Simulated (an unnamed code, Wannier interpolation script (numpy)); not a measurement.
# 1T PtTe2 monolayer: spin Hall conductivity from Wannier functions, part 2 of 2

Wanted: a Wannier model of 1T PtTe2 monolayer with spin–orbit coupling and its spin Hall conductivity.

unnamed code; PBE, plane waves, spinors with spin–orbit coupling; Wannier interpolation.

So far. Step 5 (Topological invariants): The Z₂ index is 0: no edge states are protected by time reversal. Step 6 (Wannier functions): The run wrote the overlaps, projections and energies for the next step.

## 7. Berry-phase sums

Level of this step: Wannier interpolation of PBE plane-wave DFT on spinors with spin-orbit coupling, norm-conserving fully relativistic potentials; rigid bands, intrinsic parts (Wannier interpolation script (numpy)).

The spin Berry curvature peaks sharply where spin–orbit coupling splits states near the Fermi energy, so the sum is repeated on finer meshes, and a temperature smooths the occupation step.

A script picks the subspace from the projections, lowers the spread by a short descent, and takes spin and orbital operators from the orthonormalised projections. Pairs of states closer than 0.02 eV are damped in the spin and orbital sums (the key broadening serves the optics alone). Meshes are rounded to multiples of the Wannier mesh, and the results are averaged over the point group, which imposes its zeros and equalities. The tops of the windows are set anew from the energies on the Wannier mesh. The cell holds 16.2 Å along the normal, vacuum included. Logs give S/cm of that cell; tables and results give the sheet's conductance, and components with a current or field along the normal have no meaning.

berry.in reads:

```
seed = w
model = projections
fermi_energy = 1.75834
temperature = 100
threads = 4
meshes = 48 48 1  100 100 1  152 152 1
reduce_mesh = true
outer_window = -11.75 11.07
frozen_window = -11.75 4.24
subspace_iterations = 15
spread_steps = 150
start = atomic
broadening = 0.2
bands_file = bands.tsv
path = 0 0 0  0.5 -0 -0  0.33333333 0.33333333 -0  0 0 0
check_window = 1.69
```

Command:

```bash
$ python berry.py berry.in
```

Numbers of over 12 decimals in the logs are rounded to 6 here.

Log:

```text
Wannier interpolation of Berry-phase quantities

 bands 80, functions 28, k-points 16 (4 4 1), neighbours 8
 states in the outer window: 48 to 50; frozen: 26 to 26
 subspace: Omega_I = 39.3025 A^2 after 15 iterations; least singular value of the projections 4.26e-01; spread descent 66 steps; share on the trial orbitals 0.9879
 total spread 47.7810 A^2
   n      centre (A)                     spread (A^2)
   1    0.0000    0.0000    8.0800     3.0883
   2    0.0000    0.0000    8.0800     3.0883
   3    0.0000    0.0000    8.0800     1.0805
   4    0.0000    0.0000    8.0800     1.0805
   5    0.0000    0.0000    8.0800     1.0970
   6    0.0000    0.0000    8.0800     1.0970
[...]
sums are averaged over 24 operations of the point group (12 with time reversal)

 bands on the path within 1.69 eV of the Fermi level: miss against the run's own, r.m.s. 65.4 meV, largest 203 meV (570 levels)
 model ready after 1 s

 anomalous Hall conductivity at the Fermi level (S/cm)
   mesh            T = 0: yz          zx          xy    |  T: yz          zx          xy       seconds   points summed
   48   48    1          0.0         0.0         0.0  |         0.0         0.0         0.0       0.8      2304
  100  100    1          0.0         0.0         0.0  |         0.0         0.0         0.0       0.4      1040
  152  152    1          0.0         0.0         0.0  |         0.0         0.0         0.0       0.8      2240
 mesh 48 48 1: spin Hall z:xy x:yz y:zx     -24.9      -7.7      -5.5; orbital    -294.3    -104.6     -77.8; Nernst   0.000   0.000   0.000
 mesh 100 100 1: spin Hall z:xy x:yz y:zx     -23.2      -7.7      -5.3; orbital    -283.9    -104.7     -76.5; Nernst   0.000   0.000   0.000
 mesh 152 152 1: spin Hall z:xy x:yz y:zx     -23.2      -7.7      -5.3; orbital    -283.9    -104.7     -76.5; Nernst   0.000   0.000   0.000
 largest part removed by the averaging on the shifted mesh 48 48 1 (noise of model and mesh): ahc 0, shc 1, ohc 103

 at the Fermi level, T = 100 K: states below 22.000, density of states 0.000 /eV a cell
[...]
plasma energies xx yy zz (eV):    0.000    0.000    0.000
[...]
spin Hall conductivity ((hbar/e) S/cm); rows current, columns field
   x        -1.6        0.0        0.0
             0.0        1.6       -7.7
             0.0        5.3        0.0
   y         0.0        1.6        7.7
             1.6        0.0        0.0
            -5.3        0.0        0.0
   z         0.0      -23.2        0.0
            23.2        0.0        0.0
             0.0        0.0        0.0
 orbital (atom-centred) Hall conductivity ((hbar/e) S/cm); rows current, columns field
   x        37.1        0.0        0.0
             0.0      -37.1     -104.7
             0.0       76.5        0.0
   y         0.0      -37.1      104.7
           -37.1        0.0        0.0
           -76.5        0.0        0.0
   z         0.0     -283.9        0.0
           283.9        0.0        0.0
             0.0        0.0        0.0
[...]
done after 3 s
```

Wall time 3.7 s (4 threads of Arm Neoverse V2, shared host); peak memory 0.12 GiB.

The model misses the run's bands near the Fermi energy by more than 50 meV r.m.s. or 400 meV, so its sums are not taken as properties.

Read from the output:

| Item | Value |
| --- | --- |
| least singular value of the projections | 0.4258 |
| miss along the path near the Fermi energy, r.m.s. | 0.06542 eV |
| miss along the path near the Fermi energy, largest | 0.2032 eV |

## 8. Another try

This run tests a mistake that is easy to make.

berry.in reads:

```
seed = w
model = projections
fermi_energy = 1.75834
temperature = 100
threads = 4
meshes = 48 48 1  100 100 1
reduce_mesh = true
outer_window = -11.75 11.07
subspace_iterations = 15
spread_steps = 150
start = atomic
broadening = 0.2
frozen_window = -11.75 7.08
bands_file = bands.tsv
path = 0 0 0  0.5 -0 -0  0.33333333 0.33333333 -0  0 0 0
check_window = 1.69
```

Command:

```bash
$ python berry.py berry.in
```

Log:

```text
Wannier interpolation of Berry-phase quantities

 bands 80, functions 28, k-points 16 (4 4 1), neighbours 8
 states in the outer window: 48 to 50; frozen: 30 to 34
 Error: more frozen states than functions at some k-point
```

It took 0.54 s on 4 threads; peak memory 0.12 GiB.

The run ended with an error.

The program's message: “Error: more frozen states than functions at some k-point”

The change that led to it: frozen_window = "-11.75 7.08".

Every frozen state needs a function of its own, and at some k-point this window holds more states than there are functions. The top of the frozen window has to come down.

## 9. Another try

This run tests a mistake that is easy to make.

input.yaml reads:

```yaml
crystal:
  lattice:
    - [4.0208283308, 0.0, 0.0]
    - [-2.0104141654, 3.4821394787, 0.0]
    - [0.0, 0.0, 16.16]
  atoms:
    - { symbol: Pt, position: [0.0, 0.0, 0.5] }
    - { symbol: Te, position: [0.3333333333, 0.6666666667, 0.5861069047] }
    - { symbol: Te, position: [0.6666666667, 0.3333333333, 0.4138930953] }
kpoints:
  mp_grid: { grid: [6, 6, 1] }
scf:
  occupations: { method: fermi_dirac, width: 0.05 }
  n_extra_bands: 8
  max_iter: 120
hamiltonian:
  xc: pbe
  pseudopotentials: { kind: nc_fr }
magnetization:
  noncollinear: true
  spin_orbit: true
basis:
  ecutwfc: 910.0
checkpoint:
  read: ck
  post_process_only: true
output:
  wannier:
    kmesh: [4, 4, 1]
    projections:
      - { species: Pt, l: s, shell: 6 }
      - { species: Pt, l: d, shell: 5 }
      - { species: Te, l: s, shell: 5 }
      - { species: Te, l: p, shell: 5 }
    seedname: w
    disentanglement:
      window: [-11.75, 11.76]
      frozen_window: [-11.75, 10.76]
      conv_tol: 1.0e-07
      mix: 1.0
    minimise: true
    conv_tol: 1.0e-05
    max_iter: 1500
    write_tb: true
```

Command:

```bash
$ dft run input.yaml --threads 4 --pin off --max-ram 10240MiB --backend cpu --events-out ev --progress --plain --runs-dir out
```

Log:

```text
Warning: basis.ecutwfc = 910 eV is below the records' recommended 1142.878222 eV, and the density's cutoff is lower with it unless basis.ecutrho_ratio is high enough to keep the records' density cutoff: compare with a run at a higher cutoff
scf.n_extra_bands = 8 over 50 filled bands (N_el = 50.0): the run solves 58 bands
Engine: dft, aarch64-unknown-linux-gnu
Pseudopotentials: kind: nc_fr
Pseudopotential: Pt, nc_fr, valence charge 18, recommended cutoff 1142.878222 eV (normal), Pt.nc_fr.paw (PseudoDojo's, or run here from an input of PseudoDojo's: the run reads no file of this project's for it)
Pseudopotential: Te, nc_fr, valence charge 16, recommended cutoff 1088.45545 eV (normal), Te.nc_fr.paw (PseudoDojo's, or run here from an input of PseudoDojo's: the run reads no file of this project's for it)
Functional definition: PBE
  parameter kappa = 0.804
  parameter beta = 0.066725
  exchange = pbe_x(kappa = kappa, mu = beta*pi^2/3)
  correlation = pbe_c(beta = beta)
non-collinear run that drives no moment, with spin-orbit: no starting moment large enough to seed its density (crystal.atoms[].spin), no starting occupations that ask for one, no magnetisation constraint and no magnetic field, so the semilocal B_xc is pinned to zero
Crystal: 3 atoms, lattice volume = 226.258 Å³
Basis set: ecut = 910 eV, 14035 PW (Γ)
Bands: 58, of which v1, the nominal top of the filled ones, is band 50 counted from 1 (49 counted from 0)
Symmetry: 12 space group operations + 12 with time reversal
Magnetic group: BNS 164.86 (UNI 1316), of the structure as read, at distance tolerance 6.1e-5 Å
k-points: 7 of 36
Projection manifold: j_resolved (fully-relativistic pseudo-atomic orbitals)
Non-local potential: Pt, projectors of the file, l = 0: 2, l = 1: 4, l = 2: 4, l = 3: 4
Non-local potential: Te, projectors of the file, l = 0: 2, l = 1: 4, l = 2: 4, l = 3: 4
Initial density: read from a saved state, or passed on in memory by an earlier SCF of this step, an earlier step, the calling program or the single point that the run made first
Stability of the state it starts from, as read at its close in the noncollinear treatment: not read negative (Ritz values of 1 − χ₀K, real part plus size of imaginary part, from 0.94 to 1.2, by its mixing steps under the symmetry group of the SCF that read it)
Initial wavefunctions: pseudopotential atomic-orbital guess
Functional: x = pbe(κ = 0.804, μ = 0.219515), c = pbe(β = 0.066725)
NSCF: frozen V_eff on 7 k-points
SCF 1: post-processed at a frozen density
NSCF: frozen V_eff on 7 k-points
WARN: eigensolver did not converge (k=0): 3 band(s) unlocked after 20 sweeps at ethr=4.55e-12 eV (storage-precision floor; scheduled 1.00e-12 eV) (lowest unlocked band 55, counted from 0; max residual 1.97e-4 eV among the unlocked bands, 1.97e-4 eV over every band; other slots of this pass that fall short are told together in one closing line; warning suppressed until the next SCF loop or pass starts)
WARN: eigensolver did not converge in 7 slots of this pass, the one above among them; of largest residual over every band (k=3): 3 band(s) unlocked (lowest unlocked band 55, counted from 0; max residual 9.47e-4 eV among the unlocked bands, 9.47e-4 eV over every band); of lowest unlocked band (k=0): band 55
the Wannier pass solved 7 of the 16 points of its mesh, and has the states at the others by symmetry: states obtained by the crystal's operations at points that were solved too leave a residual of 7.72e-13 eV (read by the count's bands and the next), within 1.11e-5 eV
NSCF: frozen V_eff on 7 k-points
the Wannier pass solved 7 of the 16 points of its mesh, and has the states at the others by symmetry: states obtained by the crystal's operations at points that were solved too leave a residual of 1.68e-12 eV (read by the count's bands and the next), within 1.11e-5 eV
NSCF: frozen V_eff on 7 k-points
the Wannier pass solved 7 of the 16 points of its mesh, and has the states at the others by symmetry: states obtained by the crystal's operations at points that were solved too leave a residual of 6.73e-13 eV (read by the count's bands and the next), within 1.11e-5 eV
post-processed at a frozen density (a non-self-consistent diagonalisation pass)
Frozen density: held to its close (this run's Kohn–Sham map moves it by 1.001 times the closing residual that it is held to, a close tighter than 2.5e-8 e/Å³ being held as that figure; up to 4 times is held)
Magnetization: |M| = 0.0000 μB,  M = (+0.0000, +0.0000, +0.0000) μB
Absolute magnetization: 0.0000 μB (∫|m|)
  site 0: m = (+0.0000, +0.0000, +0.0000) μB, |m| = 0.0000 μB  (R = 1.12 Å)
  site 1: m = (+0.0000, +0.0000, +0.0000) μB, |m| = 0.0000 μB  (R = 1.12 Å)
  site 2: m = (+0.0000, +0.0000, +0.0000) μB, |m| = 0.0000 μB  (R = 1.12 Å)
Free energy (F): -9260.349459 eV
Harris-Foulkes:  -9260.349459 eV  (|F-HF|=3.10e-8)
Internal energy: -9260.349099 eV  (E = F + TS)
E sigma→0 (E₀):  -9260.349279 eV
Entropy (-TS):   -0.000360 eV (-0.120 meV/atom)
Fermi energy:    1.804973 eV
--- Per-component energies (eV) ---
  E_band       = -1302.184298
  E_kinetic    = 4115.662860
  E_local      = -30160.770410  (includes V_loc(G=0)·N_el)
  E_nonlocal   = -1392.001458
  E_hartree    = 13708.934788
  E_xc         = -1984.032969
  E_vxc        = -1282.923617  (∫ρ·V_xc dr)
  E_ewald      = 6451.858091
  E_smearing   = -0.000360  (= −TS)
  E_closure    = 0.000000  (closes the sum)
  Σ components = -9260.349459   (vs F -9260.349459, Δ=0.00e0)
--- Band table (eV; the first three rows and the last of 7) ---
  k-point 0: bands = [... 46 lower, 1.0790, 1.0790, 1.5686, 1.5686, 3.3732, 3.3732, 3.6239, 3.6239, ... 4 higher]
  k-point 1: bands = [... 46 lower, 0.8332, 0.8332, 1.1690, 1.1690, 2.1773, 2.1773, 3.2129, 3.2129, ... 4 higher]
  k-point 2: bands = [... 46 lower, -0.2656, -0.2656, 0.4464, 0.4464, 2.3677, 2.3677, 3.1823, 3.1823, ... 4 higher]
  k-point 6: bands = [... 46 lower, -0.4293, -0.4293, -0.3556, -0.3556, 2.2128, 2.2128, 2.3015, 2.3015, ... 4 higher]
WARN: one of the run's output files is refused, and neither it nor the files that depend on it are written in full: <dir> frozen window holds 46 > num_wann = 28 bands at ik = 0 (ik counts from 0, the k-points of the .win, .mmn and .eig files from 1)
Error: <dir> frozen window holds 46 > num_wann = 28 bands at ik = 0 (ik counts from 0, the k-points of the .win, .mmn and .eig files from 1)
```

Elapsed: 1.8 min, on 4 threads; peak memory 2.9 GiB.

The run ended with an error.

The program's message: “Error: <dir> frozen window holds 46 > num_wann = 28 bands at ik = 0 (ik counts from 0, the k-points of the .win, .mmn and .eig files from 1)”

The fault put into the input: frozen window far too high.

Every frozen state needs a function of its own; a window this high holds far more states than there are functions. It has to end a few eV above the Fermi energy.

## 10. Outcome

```
Hall conductivities : none obtained
```

What this shows: No Hall value is taken from this chain: the model missed its limits, as told above.

[Logs and program files are shortened in this print: banners, set-up blocks, solver, clock and traceback lines can be left out without a mark of their own.]

[Logs are printed without paths, hosts, clocks, repeated set-up lines and the standing remarks that a program may print on its own settings, such as how far it seeks lower states.]

[Hosts, paths, dates, database ids (printed as entryN), source tags and the programs' standing remarks are cut or masked in the printed files.]

[Where a cell is said to come from a database of computed structures, the database is the Materials Project.]

[Lattice constants of own cells that a recipe calls measured were typed without a cited source.]
